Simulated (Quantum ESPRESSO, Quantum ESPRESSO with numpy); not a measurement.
# Strain and the band edges of Cd2SeS (invented, CuAu-ordered zincblende type), part 2 of 2

What does a small strain do to the gap and valleys of Cd2SeS (invented, CuAu-ordered zincblende type)? The cell was relaxed beforehand at this level; its volume lies 3.3 % over that of the starting entry.

Quantum ESPRESSO 7.5; DFT PBE, scalar-relativistic, plane waves, GBRV ultrasoft pseudopotentials.

So far. Step 2 (Ground state): At this level the gap is 0.68 eV on the k-mesh of the self-consistent run, which can miss the band edges. Step 3 (Curvature at the band edges): The refined gap is 0.684 eV, within a few meV of the value on the ground-state mesh.

## (13) Strained cell: along z, +1 %

bands.in

```
&CONTROL
  verbosity = 'high'
  calculation   = 'bands'
  prefix        = 'x'
  outdir        = './tmp'
  pseudo_dir    = './pseudo'
/
&SYSTEM
  nbnd = 26
  ibrav       = 0
  nat         = 4
  ntyp        = 3
  ecutwfc     = 40.0
  ecutrho     = 240.0
  occupations = 'fixed'
/
&ELECTRONS
  diago_full_acc = .true.
  diago_thr_init = 1.0d-9
  conv_thr         = 1.0d-10
  mixing_beta      = 0.7
  electron_maxstep = 100
/
ATOMIC_SPECIES
 S      32.0600  S.upf
 Se     78.9710  Se.upf
 Cd    112.4140  Cd.upf
CELL_PARAMETERS angstrom
     4.284436244    0.000000000    0.000000000
     0.000000000    4.284436244    0.000000000
     0.000000000    0.000000000    6.118934502
ATOMIC_POSITIONS crystal
 S      0.000000000   0.000000000   0.000000000
 Se     0.500000000   0.500000000   0.500000000
 Cd     0.000000000   0.500000000   0.238240743
 Cd     0.500000000   0.000000000   0.761759257
K_POINTS crystal
 2
   0.000000000  0.000000000  0.000000000 1
   0.000000000  0.000000000  0.000000000 1
```

Command:

```console
$ OMP_NUM_THREADS=1 mpirun -n 4 pw.x -nk 4 -in bands.in > bands.out
```

The job ended after 3.2 s (4 MPI ranks of AMD EPYC 9R14 (Zen 4), shared host; peak memory 0.14 GiB; 12 s of CPU time).

From the highest filled level of the list; bands 1 to 18 are filled. Levels at the listed points:

```
k1  k2  k3  band 16 (eV)  band 17 (eV)  band 18 (eV)  band 19 (eV)  band 20 (eV)  band 21 (eV)
 0   0   0       -0.0803             0             0        0.6468         3.416         3.952
 0   0   0       -0.0803             0             0        0.6468         3.416         3.952
```

## (14) Ground state of the strained cell: along z, -1 %

The cell differs from the one that the last finished run ended in (c 6.119 → 5.998 Å).

relax.in

```
&CONTROL
  calculation   = 'relax'
  prefix        = 'x'
  outdir        = './tmp'
  pseudo_dir    = './pseudo'
  tprnfor       = .true.
  tstress       = .true.
  forc_conv_thr = 1.5d-04
  etot_conv_thr = 1.0d-06
  nstep         = 40
/
&SYSTEM
  ibrav       = 0
  nat         = 4
  ntyp        = 3
  ecutwfc     = 40.0
  ecutrho     = 240.0
  occupations = 'fixed'
  nbnd        = 20
/
&ELECTRONS
  conv_thr         = 1.0d-10
  mixing_beta      = 0.7
  electron_maxstep = 100
/
&IONS
/
ATOMIC_SPECIES
 S      32.0600  S.upf
 Se     78.9710  Se.upf
 Cd    112.4140  Cd.upf
CELL_PARAMETERS angstrom
     4.284436244    0.000000000    0.000000000
     0.000000000    4.284436244    0.000000000
     0.000000000    0.000000000    5.997767482
ATOMIC_POSITIONS crystal
 S      0.000000000   0.000000000   0.000000000
 Se     0.500000000   0.500000000   0.500000000
 Cd     0.000000000   0.500000000   0.238029078
 Cd     0.500000000   0.000000000   0.761970922
K_POINTS automatic
 4 4 4 0 0 0
```

Command:

```console
$ OMP_NUM_THREADS=1 mpirun -n 4 pw.x -nk 4 -in relax.in > relax.out
```

The job ended after 20 s (4 MPI ranks; peak memory 0.14 GiB).

## (15) Strained cell: along z, -1 %

Changes to bands.in since step 13:

```diff
@@ -30,3 +30,3 @@
      0.000000000    4.284436244    0.000000000
-     0.000000000    0.000000000    6.118934502
+     0.000000000    0.000000000    5.997767482
 ATOMIC_POSITIONS crystal
@@ -34,4 +34,4 @@
  Se     0.500000000   0.500000000   0.500000000
- Cd     0.000000000   0.500000000   0.238240743
- Cd     0.500000000   0.000000000   0.761759257
+ Cd     0.000000000   0.500000000   0.237929963
+ Cd     0.500000000   0.000000000   0.762070037
 K_POINTS crystal
```

Command:

```console
$ OMP_NUM_THREADS=1 mpirun -n 4 pw.x -nk 4 -in bands.in > bands.out
```

Run time: 3.1 s. Hardware: 4 MPI ranks; peak memory 0.14 GiB; 11 s of CPU time.

From the highest filled level of the list; bands 1 to 18 are filled. Levels at the listed points:

```
k1  k2  k3  band 16 (eV)  band 17 (eV)  band 18 (eV)  band 19 (eV)  band 20 (eV)  band 21 (eV)
 0   0   0       -0.0189             0             0        0.7103         3.366         3.897
 0   0   0       -0.0189             0             0        0.7103         3.366         3.897
```

## (16) Deformation potentials

Levels of different cells share no zero. Differences between bands need none; single edges are taken against the potential at the nuclei.

This step: DFT PBE, scalar-relativistic, plane waves, GBRV ultrasoft pseudopotentials (Quantum ESPRESSO with numpy post-processing).

This step gave:

```
modulus for uniform scaling (Voigt)     : 50.2 GPa
conduction volume potential             : -3.574 eV, from the electrostatic potential at the nuclei
valence volume potential                : -1.527 eV, from the electrostatic potential at the nuclei
longitudinal constants                  : 77.2, 77.2, 61.8 GPa, along x, y and z of the run's Cartesian frame, ions relaxed
bulk modulus                            : 50.2 GPa
volume deformation potential of the gap : -2.047 eV, dE_gap/dlnV
pressure coefficient of the gap         : 40.8 meV/GPa
```

Central differences at +-0.01; hydro per unit volume strain; mean over a degenerate set; potential at the nuclei: smooth potential under a Gaussian of 0.2 Å, mean over atoms; neither reference gives absolute potentials; axial rows are left out, since a level close to the edge can cross it under strain. Deformation, by row:

```
strain        band  point  kx (Å⁻¹)  ky (Å⁻¹)  kz (Å⁻¹)  dE/d(strain), from the electrostatic potential at the nuclei (eV)  the same from the deepest semicore band (eV)  lowest branch less the mean (eV)  highest branch less the mean (eV)
 hydro  conduction      Γ         0         0         0                                                             -3.574                                             -                                 -                                  -
 hydro     valence      Γ         0         0         0                                                             -1.527                                             -                                 0                                  0
```

One per cent more volume, by uniform scaling, moves the gap of 0.68 eV by -20 meV.

## (17) Results

```
modulus for uniform scaling (Voigt)     : 50.2 GPa
conduction volume potential             : -3.574 eV, from the electrostatic potential at the nuclei
valence volume potential                : -1.527 eV, from the electrostatic potential at the nuclei
longitudinal constants                  : 77.2, 77.2, 61.8 GPa, along x, y and z of the run's Cartesian frame, ions relaxed
bulk modulus                            : 50.2 GPa
volume deformation potential of the gap : -2.047 eV, dE_gap/dlnV
pressure coefficient of the gap         : 40.8 meV/GPa
```

In words: The gap changes by -2.05 eV per unit of uniform volume strain, and by 41 meV per GPa of hydrostatic pressure. Uniform shrinking of the cell opens the gap. Differences between bands need no reference. Shifts of a single edge depend on the reference, and the one used here is not absolute. Spin–orbit coupling is left out, which can shift and split bands of the heavier elements. The structure was built on a prototype and is not known to exist; its stability against other structures was not tested.

[Launcher and loader lines and one remark on files are left out of these logs.]

[Logs are printed without paths, hosts, clocks, repeated set-up lines and the standing remarks that a program may print on its own settings, such as how far it seeks lower states.]

[Hosts, paths, dates, database ids (printed as entryN), source tags and the programs' standing remarks are cut or masked in the printed files.]
